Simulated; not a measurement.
Computed results, one entry a study.

**Li2SnP2: relaxing a made-up structure**

It takes space group P-3m1 (No. 164, trigonal). The conventional cell has a = 3.897 Å, b = 3.897 Å, c = 6.651 Å, α = 90.00°, β = 90.00°, γ = 120.00°. Nearest to Sn lie 6 P at 2.71 Å. P has 4 Li at 2.48 to 2.58 Å and 3 Sn at 2.71 Å nearest. Li has 4 P at 2.48 to 2.58 Å and 3 Li at 2.72 Å nearest. Farther neighbours are not listed.

```yaml
method: DFT, PBEsol, plane-wave PAW, default files, scalar-relativistic, no spin, cell and ions relaxed at zero pressure (and 1 further level or step)
program: unnamed code
settings_of_one_run: cutoff 420 eV, 8×8×4 k-mesh, Fermi-Dirac occupations, smearing width 0.05 eV
cost: 2 runs, 11 s in all on 4 threads of Arm Neoverse V1, shared host (the runs of this entry)
notes: Bands cross the Fermi level, so it is a metal or semimetal at this level. Semilocal functionals can close a small real gap, so this isn’t settled for compounds with anions.
space_group_relaxed: P-3m1
conventional_cell: a = 3.897, b = 3.897, c = 6.651 Å; α = 90.0°, β = 90.0°, γ = 120.0°
volume_per_atom: 17.50 Å³ (guess 18.69)
```

Li2SnP2 relaxes to P-3m1 with a = 3.897, b = 3.897 and c = 6.651 Å. The guessed volume was 7 % too large.

[Logs are printed without paths, hosts, clocks, repeated set-up lines and the standing remarks that a program may print on its own settings, such as how far it seeks lower states.]

[Hosts, paths, dates, database ids (printed as entryN), source tags and the programs' standing remarks are cut or masked in the printed files.]
